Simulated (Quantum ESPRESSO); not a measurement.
## Carriers in GeCl2 (invented, CdI2 type)

How do electrons and holes move in GeCl2 (invented, CdI2 type)? Find the band edges, their curvature and the transport coefficients against doping.

Program: Quantum ESPRESSO 7.5. Level of theory: DFT PBEsol, scalar-relativistic, plane waves, GBRV ultrasoft pseudopotentials. Results are calculated unless marked as measured.

## (1) Starting point

It takes space group P-3m1 (No. 164, trigonal). The conventional cell has a = 3.592 Å, b = 3.592 Å, c = 6.233 Å, α = 90.00°, β = 90.00°, γ = 120.00°. Nearest to Ge lie 6 Cl at 2.54 Å. Cl has 3 Ge at 2.54 Å nearest. Farther neighbours and most contacts between anions are not listed.

## (2) A first look on a coarse mesh

A cheap first run: it tells metal from semiconductor and sets the mesh and the occupations of what follows.

Input file probe.in:

```
&CONTROL
  calculation = 'scf'
  prefix      = 'x'
  outdir      = './tmp'
  pseudo_dir  = './pseudo'
  tprnfor     = .true.
  tstress     = .true.
  verbosity   = 'high'
/
&SYSTEM
  ibrav       = 0
  nat         = 3
  ntyp        = 2
  ecutwfc     = 45.0
  ecutrho     = 270.0
  occupations = 'smearing'
  smearing    = 'gaussian'
  degauss     = 0.01
/
&ELECTRONS
  conv_thr         = 1.0d-07
  mixing_beta      = 0.7
  electron_maxstep = 100
/
ATOMIC_SPECIES
 Ge     72.6300  Ge.upf
 Cl     35.4500  Cl.upf
CELL_PARAMETERS angstrom
     3.592100064    0.000000000    0.000000000
    -1.796050032    3.110849908    0.000000000
     0.000000000    0.000000000    6.232940000
ATOMIC_POSITIONS crystal
 Ge     0.000000000   0.000000000   0.000000000
 Cl     0.333333333   0.666666667   0.235277000
 Cl     0.666666667   0.333333333   0.764723000
K_POINTS automatic
 6 6 4 0 0 0
```

Started as:

```bash
$ OMP_NUM_THREADS=1 mpirun -n 4 pw.x -nk 4 -in probe.in > probe.out
```

The log of the run:

```text
Program PWSCF v.7.5

     This program is part of the open-source Quantum ESPRESSO suite
     for quantum simulation of materials; please cite
         "P. Giannozzi et al., J. Phys.:Condens. Matter 21 395502 (2009);
         "P. Giannozzi et al., J. Phys.:Condens. Matter 29 465901 (2017);
         "P. Giannozzi et al., J. Chem. Phys. 152 154105 (2020);
     in publications or presentations arising from this work. More details at

     Message from routine setup:
     using ibrav=0 with symmetry is DISCOURAGED, use correct ibrav instead

     G-vector sticks info
     --------------------
     sticks:   dense  smooth     PW     G-vecs:    dense   smooth      PW
     Sum         847     583    163                35143    19221    3129

     Using Slab Decomposition

     bravais-lattice index     =            0
     lattice parameter (alat)  =       6.7881  a.u.
     unit-cell volume          =     470.0208 (a.u.)^3
     number of atoms/cell      =            3
     number of atomic types    =            2
     number of electrons       =        28.00
     number of Kohn-Sham states=           18
     kinetic-energy cutoff     =      45.0000  Ry
     charge density cutoff     =     270.0000  Ry
     scf convergence threshold =      1.0E-07
     mixing beta               =       0.7000
     number of iterations used =            8  plain     mixing
     Exchange-correlation= SLA  PW   PSX  PSC
                           (   1   4  10   8   0   0   0)

     celldm(1)=   6.788085  celldm(2)=   0.000000  celldm(3)=   0.000000
     celldm(4)=   0.000000  celldm(5)=   0.000000  celldm(6)=   0.000000

     crystal axes: (cart. coord. in units of alat)
               a(1) = (   1.000000   0.000000   0.000000 )
               a(2) = (  -0.500000   0.866025   0.000000 )
               a(3) = (   0.000000   0.000000   1.735180 )

     reciprocal axes: (cart. coord. in units 2 pi/alat)
               b(1) = (  1.000000  0.577350 -0.000000 )
               b(2) = (  0.000000  1.154701  0.000000 )
               b(3) = (  0.000000 -0.000000  0.576309 )

     PseudoPot. # 1 for Ge read from file:
     ./pseudo/Ge.upf
     Pseudo is Ultrasoft + core correction, Zval = 14.0
     Using radial grid of  873 points,  6 beta functions with:
                l(1) =   0
                l(2) =   0
                l(3) =   1
                l(4) =   1
                l(5) =   2
                l(6) =   2
     Q(r) pseudized with  8 coefficients,  rinner =    1.400   1.400   1.400
                                                       1.400   1.400

     PseudoPot. # 2 for Cl read from file:
     ./pseudo/Cl.upf
     Pseudo is Ultrasoft + core correction, Zval =  7.0
     Using radial grid of  909 points,  6 beta functions with:
                l(1) =   0
                l(2) =   0
                l(3) =   1
                l(4) =   1
                l(5) =   2
                l(6) =   2
     Q(r) pseudized with  8 coefficients,  rinner =    1.300   1.300   1.300
                                                       1.300   1.300

     atomic species   valence    mass     pseudopotential
     Ge               14.00    72.63000     Ge( 1.00)
     Cl                7.00    35.45000     Cl( 1.00)

     12 Sym. Ops., with inversion, found

                                    s                        frac. trans.

      isym =  1     identity

 cryst.   s( 1) = (     1          0          0      )
                  (     0          1          0      )
                  (     0          0          1      )

 cart.    s( 1) = (  1.0000000  0.0000000  0.0000000 )
                  (  0.0000000  1.0000000  0.0000000 )
                  (  0.0000000  0.0000000  1.0000000 )

      isym =  2     180 deg rotation - cart. axis [1,0,0]

 cryst.   s( 2) = (     1          0          0      )
                  (    -1         -1          0      )
                  (     0          0         -1      )

 cart.    s( 2) = (  1.0000000  0.0000000  0.0000000 )
                  (  0.0000000 -1.0000000  0.0000000 )
                  (  0.0000000  0.0000000 -1.0000000 )

      isym =  3     120 deg rotation - cryst. axis [0,0,1]

 cryst.   s( 3) = (     0          1          0      )
                  (    -1         -1          0      )
                  (     0          0          1      )

 cart.    s( 3) = ( -0.5000000 -0.8660254  0.0000000 )
                  (  0.8660254 -0.5000000  0.0000000 )
                  (  0.0000000  0.0000000  1.0000000 )

      isym =  4     120 deg rotation - cryst. axis [0,0,-1]

 cryst.   s( 4) = (    -1         -1          0      )
                  (     1          0          0      )
                  (     0          0          1      )

 cart.    s( 4) = ( -0.5000000  0.8660254  0.0000000 )
                  ( -0.8660254 -0.5000000  0.0000000 )
                  (  0.0000000  0.0000000  1.0000000 )

      isym =  5     180 deg rotation - cryst. axis [0,1,0]

 cryst.   s( 5) = (    -1         -1          0      )
[...]
cart.    s( 5) = ( -0.5000000 -0.8660254  0.0000000 )
[...]
isym =  6     180 deg rotation - cryst. axis [1,1,0]

 cryst.   s( 6) = (     0          1          0      )
[...]
cart.    s( 6) = ( -0.5000000  0.8660254  0.0000000 )
[...]
isym =  7     inversion

 cryst.   s( 7) = (    -1          0          0      )
[...]
cart.    s( 7) = ( -1.0000000  0.0000000  0.0000000 )
[...]
isym =  8     inv. 180 deg rotation - cart. axis [1,0,0]

 cryst.   s( 8) = (    -1          0          0      )
[...]
cart.    s( 8) = ( -1.0000000  0.0000000  0.0000000 )
[...]
isym =  9     inv. 120 deg rotation - cryst. axis [0,0,1]

 cryst.   s( 9) = (     0         -1          0      )
[...]
cart.    s( 9) = (  0.5000000  0.8660254  0.0000000 )
[...]
isym = 10     inv. 120 deg rotation - cryst. axis [0,0,-1]

 cryst.   s(10) = (     1          1          0      )
[...]
cart.    s(10) = (  0.5000000 -0.8660254  0.0000000 )
[...]
isym = 11     inv. 180 deg rotation - cryst. axis [0,1,0]

 cryst.   s(11) = (     1          1          0      )
                  (     0         -1          0      )
                  (     0          0          1      )

 cart.    s(11) = (  0.5000000  0.8660254  0.0000000 )
                  (  0.8660254 -0.5000000  0.0000000 )
                  (  0.0000000  0.0000000  1.0000000 )

[...]
k = 0.0000-0.5774 0.1441 (  2408 PWs)   bands (ev):

[...]
occupation numbers
[...]
k = 0.0000-0.5774-0.2882 (  2396 PWs)   bands (ev):

[...]
occupation numbers
[...]
k = 0.1667 0.2887 0.0000 (  2395 PWs)   bands (ev):

[...]
occupation numbers
[...]
k = 0.1667 0.2887 0.1441 (  2387 PWs)   bands (ev):

[...]
occupation numbers
[...]
k = 0.1667 0.2887-0.2882 (  2392 PWs)   bands (ev):

[...]
occupation numbers
[...]
k = 0.1667 0.4811 0.0000 (  2391 PWs)   bands (ev):

[...]
occupation numbers
[...]
k = 0.1667 0.4811 0.1441 (  2398 PWs)   bands (ev):

[...]
occupation numbers
[...]
k = 0.1667 0.4811-0.2882 (  2402 PWs)   bands (ev):

[...]
occupation numbers
[...]
k = 0.3333 0.5774 0.0000 (  2403 PWs)   bands (ev):

[...]
occupation numbers
[...]
k = 0.3333 0.5774 0.1441 (  2403 PWs)   bands (ev):

[...]
occupation numbers
[...]
k = 0.3333 0.5774-0.2882 (  2424 PWs)   bands (ev):

[...]
10.0271  13.1323

     occupation numbers
[...]
0.0000   0.0000

          k = 0.0000 0.1925-0.1441 (  2398 PWs)   bands (ev):

[...]
9.0518  12.0767

     occupation numbers
[...]
0.0000   0.0000

          k = 0.0000 0.3849-0.1441 (  2395 PWs)   bands (ev):

   -19.3099 -19.2881 -19.2827 -19.2716 -19.2715 -10.8029 -10.2255  -3.1844
    -0.6113   0.7346   1.0882   2.0507   2.2186   4.3684   7.9078   9.3555
     9.4092  10.9022

     occupation numbers
     1.0000   1.0000   1.0000   1.0000   1.0000   1.0000   1.0000   1.0000
     1.0000   1.0000   1.0000   1.0000   1.0000   1.0000   0.0000   0.0000
     0.0000   0.0000

          k =-0.1667 0.4811-0.1441 (  2398 PWs)   bands (ev):

   -19.3099 -19.2918 -19.2813 -19.2724 -19.2684 -10.4693 -10.1531  -3.4825
    -0.7682   0.2407   0.6220   1.7079   2.0286   4.4374   8.5268   9.3390
     9.6345  11.3411

     occupation numbers
     1.0000   1.0000   1.0000   1.0000   1.0000   1.0000   1.0000   1.0000
     1.0000   1.0000   1.0000   1.0000   1.0000   1.0000   0.0000   0.0000
     0.0000   0.0000

     the Fermi energy is     5.7007 ev

!    total energy              =    -279.74434178 Ry
     estimated scf accuracy    <       0.00000005 Ry
     smearing contrib. (-TS)   =      -0.00000000 Ry
     internal energy E=F+TS    =    -279.74434178 Ry

     The total energy is F=E-TS. E is the sum of the following terms:
     one-electron contribution =    -194.13231948 Ry
     hartree contribution      =     115.19659259 Ry
     xc contribution           =     -76.34836542 Ry
     ewald contribution        =    -124.46024947 Ry

     convergence has been achieved in   6 iterations

     negative rho (up, down):  2.849E-02 0.000E+00

     Forces acting on atoms (cartesian axes, Ry/au):

     atom    1 type  1   force =     0.00000000    0.00000000    0.00000000
     atom    2 type  2   force =     0.00000000    0.00000000    0.03563042
     atom    3 type  2   force =    -0.00000000    0.00000000   -0.03563042
     The non-local contrib.  to forces
     atom    1 type  1   force =    -0.00000000   -0.00000000    0.00000000
     atom    2 type  2   force =     0.00000000   -0.00000000   -0.15554016
     atom    3 type  2   force =    -0.00000000   -0.00000000    0.15554016
     The ionic contribution  to forces
     atom    1 type  1   force =    -0.00000000   -0.00000000   -0.00000000
     atom    2 type  2   force =     0.00000001   -0.00000000   13.20464288
     atom    3 type  2   force =    -0.00000001    0.00000000  -13.20464288
     The local contribution  to forces
     atom    1 type  1   force =     0.00000000    0.00000000    0.00000000
     atom    2 type  2   force =     0.00000002   -0.00000001  -13.01566193
     atom    3 type  2   force =    -0.00000002    0.00000001   13.01566193
     The core correction contribution to forces
     atom    1 type  1   force =     0.00000000   -0.00000000   -0.00000000
     atom    2 type  2   force =    -0.00000000    0.00000000    0.00179736
     atom    3 type  2   force =     0.00000000   -0.00000000   -0.00179736
     The Hubbard contrib.    to forces
     atom    1 type  1   force =     0.00000000    0.00000000    0.00000000
     atom    2 type  2   force =     0.00000000    0.00000000    0.00000000
     atom    3 type  2   force =     0.00000000    0.00000000    0.00000000
     The SCF correction term to forces
     atom    1 type  1   force =     0.00000000    0.00000000    0.00000000
     atom    2 type  2   force =     0.00000000   -0.00000000    0.00039227
     atom    3 type  2   force =    -0.00000000    0.00000000   -0.00039227

     Total force =     0.050389     Total SCF correction =     0.000555

     Computing stress (Cartesian axis) and pressure

     negative rho (up, down):  2.849E-02 0.000E+00
          total   stress  (Ry/bohr**3)                   (kbar)     P=       80.58
   0.00060740  -0.00000000   0.00000000           89.35       -0.00        0.00
  -0.00000000   0.00060740   0.00000000           -0.00       89.35        0.00
  -0.00000000  -0.00000000   0.00042854           -0.00       -0.00       63.04

     kinetic stress (kbar)   7944.16     -0.00      0.00
                               -0.00   7944.16     -0.00
                                0.00     -0.00   7950.47

     local   stress (kbar) -21519.62      0.00     -0.00
                                0.00 -21519.62      0.00
                               -0.00      0.00  19927.76

     nonloc. stress (kbar)   5410.08      0.00      0.00
                                0.00   5410.08      0.00
                                0.00     -0.00   5397.08

     hartree stress (kbar)  18331.39     -0.00     -0.00
                               -0.00  18331.39      0.00
                               -0.00      0.00   -609.05

     exc-cor stress (kbar)   7312.33     -0.00      0.00
                               -0.00   7312.33     -0.00
                                0.00     -0.00   7309.95

     corecor stress (kbar) -11912.96      0.00     -0.00
                                0.00 -11912.96     -0.00
                               -0.00     -0.00 -11912.19

     ewald   stress (kbar)  -5476.03     -0.00      0.00
                               -0.00  -5476.03     -0.00
                                0.00     -0.00 -28000.98

     hubbard stress (kbar)      0.00      0.00      0.00
                                0.00      0.00      0.00
                                0.00      0.00      0.00

     DFT-D   stress (kbar)      0.00      0.00      0.00
[...]
XDM     stress (kbar)      0.00      0.00      0.00
[...]
dft-nl  stress (kbar)      0.00      0.00      0.00
                                0.00      0.00      0.00
                                0.00      0.00      0.00

     TS-vdW  stress (kbar)      0.00      0.00      0.00
                                0.00      0.00      0.00
                                0.00      0.00      0.00

     MDB     stress (kbar)      0.00      0.00      0.00
                                0.00      0.00      0.00
                                0.00      0.00      0.00

     3D-RISM stress (kbar)      0.00      0.00      0.00
                                0.00      0.00      0.00
                                0.00      0.00      0.00

     Writing all to output data dir ./tmp/x.save/ :
     XML data file, charge density, pseudopotentials, collected wavefunctions

   JOB DONE.
```

Wall time 4.7 s (4 MPI ranks of Arm Neoverse V2, shared host); peak memory 0.09 GiB.

A gap read on the k-mesh alone can miss the band edges.

This step gave:

```
free energy                  : -3806.1157 eV
energy per atom              : -1268.7052 eV
volume per atom              : 23.22 Å³
pressure                     : 8.058 GPa
gap on the ground-state mesh : 2.371 eV
```

Force by atom:

```
atom  x (eV/Å)  y (eV/Å)  z (eV/Å)   size
 Ge1     0.000     0.000     0.000  0.000
 Cl2     0.000     0.000     0.916  0.916
 Cl3     0.000     0.000    -0.916  0.916
```

The cell starts compressed (8.1 GPa), and the mesh shows a gap of 2.37 eV.

(Part 1 of 7 ends here.)

[Launcher and loader lines and one remark on files are left out of these logs.]

[Logs are printed without paths, hosts, clocks, repeated set-up lines and the standing remarks that a program may print on its own settings, such as how far it seeks lower states.]

[Hosts, paths, dates, database ids (printed as entryN), source tags and the programs' standing remarks are cut or masked in the printed files.]
